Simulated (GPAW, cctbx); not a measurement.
## NbRu3: deformation density and structure factors from DFT

Question: by how much does bonding change the X-ray structure factors of NbRu3, and what does a routine refinement make of it?

The structure was built from the Cu3Au structure type, with a starting volume within about 10 % of a database entry's, and then relaxed; it need not be the stable form. All numbers below are calculated.

## Step 1: Relax the structure

The density hangs on the geometry, so cell and atoms are relaxed first, with the symmetry held. The cutoff is set higher than for the density because stress converges slowly with plane waves.

Settings: GPAW 26.7.0, PBE, 570 eV, 5×5×5 k-points, Fermi–Dirac width 0.1 eV, BFGS to 0.03 eV/Å.

```text
cell
1.0
     3.741609598    0.000000000    0.000000000
     0.000000000    3.741609598    0.000000000
     0.000000000    0.000000000    3.741609598
Nb Ru
1 3
Direct
0.000000000 0.000000000 0.000000000
0.000000000 0.500000000 0.500000000
0.500000000 0.000000000 0.500000000
0.500000000 0.500000000 0.000000000
```

```console
$ OMP_NUM_THREADS=1 mpirun -n 4 gpaw python run.py > gpaw.log
```

```text
BFGS:    0      -38.581679        3.310983
BFGS:    1      -38.976622        2.214876
BFGS:    2      -39.331145        0.255740
BFGS:    3      -39.337546        0.023894
cell  3.8898 3.8898 3.8898  90.00 90.00 90.00
volume 58.854 A^3, largest force 0.000 eV/A, largest stress 0.26 GPa
```

The cell moved far, while the k-mesh and basis were chosen for the start, so the final shape may be somewhat biased.

After 3 steps the volume has changed by +12.4 % and the energy by -0.756 eV; the largest stress left is 0.26 GPa. It took 40 s on 4 cores of Arm Neoverse N1 (shared host), peak memory 0.75 GiB.

Relaxed structure: Pm-3m (no. 221), a = 3.8898 Å, b = 3.8898 Å, c = 3.8898 Å, α = 90.00°, β = 90.00°, γ = 90.00°.

```csv
atom,mult.,x,y,z
Ru1,3,0,1/2,1/2
Nb1,1,0,0,0
```

## Step 2: Density and charge transfer

X-rays see the whole electron density, so the PAW density is rebuilt with its core regions. Subtracting spherical free atoms from the same code cancels the cores and leaves the deformation density Δρ, the part due to bonding.

Settings: PBE, 450 eV, 6×6×6 k-points, Fermi–Dirac width 0.1 eV; primitive cell of 4 atoms.

```console
$ OMP_NUM_THREADS=1 mpirun -n 4 gpaw python run.py > gpaw.log
```

```text
|iter:   1|       0s |  -42.127024 | +0.23 |       |
|iter:   2|       1s |  -41.549226 | -1.93 | -1.06 |
|iter:   3|       2s |  -39.235650 | -0.91 | -1.10 |
...
|iter:   8|       6s |  -39.165322c| -6.23 | -3.82 |
|iter:   9|       6s |  -39.165327c| -6.99 | -4.12c|
|iter:  10|       7s |  -39.165327c| -7.79c| -4.92c|
```

```text
grid (40, 40, 40)  electrons 173.000  moved by bonding 1.482 e
deformation density beyond 0.5 A of the nuclei: max 0.071, min -0.269 e/A^3
atom        x       y       z   Voronoi charge  moment
Ru1    0.0000  0.5000  0.5000     -0.084       0.00
Ru2    0.5000  0.0000  0.5000     -0.084       0.00
Ru3    0.5000  0.5000  0.0000     -0.084       0.00
Nb4    0.0000  0.0000  0.0000      0.252       0.00
mean inner potential of superposed free atoms 31.621 V
total magnetic moment 0.000 muB
```

Deformation density in a plane through the shortest contact of the Ru atom at the origin, in 0.01 e/Å³ (clipped at ±99); x from -1.6 to 4.4 Å, y from 2.4 down to -2.4 Å:

```text
  3   4  -7 -23   .   0  -7   3   3  -7   0   . -23  -7   4   3
  4   4  -1  -8 -14  -7  -3   2   2  -3  -7 -14  -8  -1   4   4
  3   3   4   3   2   2   2   2   2   2   2   2   3   4   3   3
  3   3   4   4   4   3   2   2   2   2   3   4   4   4   3   3
  4   4   0  -7 -12  -6  -2   2   2  -2  -6 -12  -7   0   4   4
  3   4  -7 -23   .  -3  -7   3   3  -7  -3   . -23  -7   4   3
  2   4 -11   .   .   . -13   3   3 -13   .   .   . -11   4   2
  2   3  -6  -4   . -23  -7   4   4  -7 -23   .  -4  -6   3   2
  2   2  -1  -6 -11  -7   0   4   4   0  -7 -11  -6  -1   2   2
  2   2   2   3   4   4   4   3   3   4   4   4   3   2   2   2
  2   2   2   2   2   3   4   3   3   4   3   2   2   2   2   2
  2   2  -2  -7 -14  -9  -1   4   4  -1  -9 -14  -7  -2   2   2
  2   3  -7  -2   . -23  -8   4   4  -8 -23   .  -2  -7   3   2
```

Atoms in or within 0.15 Å of the plane: Ru (0.0, 0.0), Ru (2.8, 0.0) Å. Dots mark points within about 0.45 Å of a nucleus; large values next to them are atomic features.

Ru gains most (-0.08 e) and Nb loses most (+0.25 e), as electronegativity suggests. Along the shortest contact from the Ru atom at the map's origin, Ru–Ru at 2.75 Å, Δρ is +0.05 e/Å³ at the midpoint: a modest build-up. At the midpoints of other shortest contacts it is +0.05 (Ru–Nb, 2.75 Å) e/Å³. Point values carry grid noise of about 0.01 e/Å³. The run needed 10 iterations, 17 s.

## Step 3: Structure factors

The Fourier components of Δρ, added to those of the free atoms, give the static X-ray structure factors; the Mott–Bethe relation turns them into the Fourier components V of the potential that fast electrons feel.

```text
static structure factors of the conventional cell: F in electrons, V (Mott-Bethe) in volts
   h  k  l      d  |F| table  |F| free   |F| DFT   change   |V| free  |V| DFT  change %
   0  1  0  3.8898     3.133     3.123     3.196    0.073     0.145    0.231     59.6
   0  1  1  2.7505     2.908     2.869     2.994    0.125     0.077    0.004    -95.5
   1  1  1  2.2458   132.665   132.509   131.697   -0.812    15.904   16.223      2.0
   0  2  0  1.9449   125.546   125.451   124.691   -0.760    14.007   14.231      1.6
   0  2  1  1.7396     2.219     2.222     2.202   -0.020     0.183    0.188      2.5
   1  2  1  1.5880     2.076     2.072     1.917   -0.155     0.182    0.213     16.7
   0  2  2  1.3753   106.621   106.760   106.884    0.124     9.757    9.738     -0.2
   1  2  2  1.2966     1.755     1.741     1.634   -0.107     0.165    0.179      8.5
   0  3  0  1.2966     1.755     1.741     1.571   -0.170     0.165    0.187     13.5
   0  3  1  1.2301     1.669     1.659     1.654   -0.005     0.158    0.159      0.4
   1  3  1  1.1728    97.801    97.992    98.155    0.163     8.035    8.018     -0.2
   2  2  2  1.1229    95.454    95.641    95.923    0.282     7.596    7.569     -0.4
   0  3  2  1.0788     1.461     1.474     1.478    0.004     0.138    0.138     -0.3
   1  3  2  1.0396     1.408     1.429     1.475    0.046     0.132    0.128     -2.9
```

The largest X-ray change is -0.81 e on 111, 0.6 % of |F|. For electrons V goes as (Z − F)/g², so a change of F counts against Z − F, which is small at low angle and wherever the atoms' terms cancel: |V| of 010 moves by +59.6 % (0.14 to 0.23 V) against +2.3 % in |F|. The last three rows still change by up to 0.28 e, so the effect has not died out in this range. The tabulated Hartree–Fock atoms differ from the free DFT atoms by up to 0.19 e, so the choice of reference atom matters too.

## Step 4: Refining ordinary atoms against data with bonding

Routine crystallography fits spherical atoms. To see the bias, intensities are simulated from tabulated atoms plus the DFT change ΔF, so that bonding alone can misfit (2720 reflections of the full sphere, merged to the counts below, to 0.45 Å, 1.5 % proportional noise plus counting noise, assumed isotropic U as listed, Δρ smeared by the mean U) and refined with cctbx over different ranges.

```
                    range  data      R1  GooF  U Ru1 (true 0.0083)  U Nb1 (true 0.0085)  largest shift (Å)  Δρ max, min (e/Å³)
                 all data    98  0.0044  1.00               0.0083               0.0085             0.0000         0.24, -0.35
 low resolution, d > 0.84    22  0.0033  1.09               0.0080               0.0082             0.0000         0.09, -0.30
     high order, d < 0.75    70  0.0044  0.96               0.0083               0.0085             0.0000         0.22, -0.25
occupancies free, d > 0.7    33  0.0037  1.05               0.0082               0.0084             0.0000         0.16, -0.23
```

With all data GooF is 1.00, so at this noise the bonding hardly shows; the top residual peak, near noise level, lies 1.47 Å from Nb and 1.77 Å from Ru. U of Ru1 is off by -4 % at low resolution and by +0 % from high-order data, where mostly the cores scatter (GooF 0.96). Symmetry fixes every coordinate, so the shifts are zero by construction. With Ru1 held at 1 and the scale free, the other occupancies refine to Nb1 1.000(0.001), within three s.u. of full.

## Step 5: Answer

Bonding moves 1.48 e in the primitive cell of NbRu3 and changes the structure factors of the conventional cell in the table above by at most 0.81 e (111, 0.6 %), and among reflections above 2 % of the strongest by up to 4.4 % (011). The shortest bond, Ru–Ru, has Δρ = +0.05 e/Å³ at its midpoint. With all data GooF is 1.00, so at this noise the bonding hardly shows. Limits: static density, frozen cores, no spin–orbit coupling.

[Outputs are excerpts: Python notices, other lines and further rows are left out; steps that failed or that the build refused (PBEsol, TPSS) are not shown.]

[Logs are printed without paths, hosts, clocks, repeated set-up lines and the standing remarks that a program may print on its own settings, such as how far it seeks lower states.]
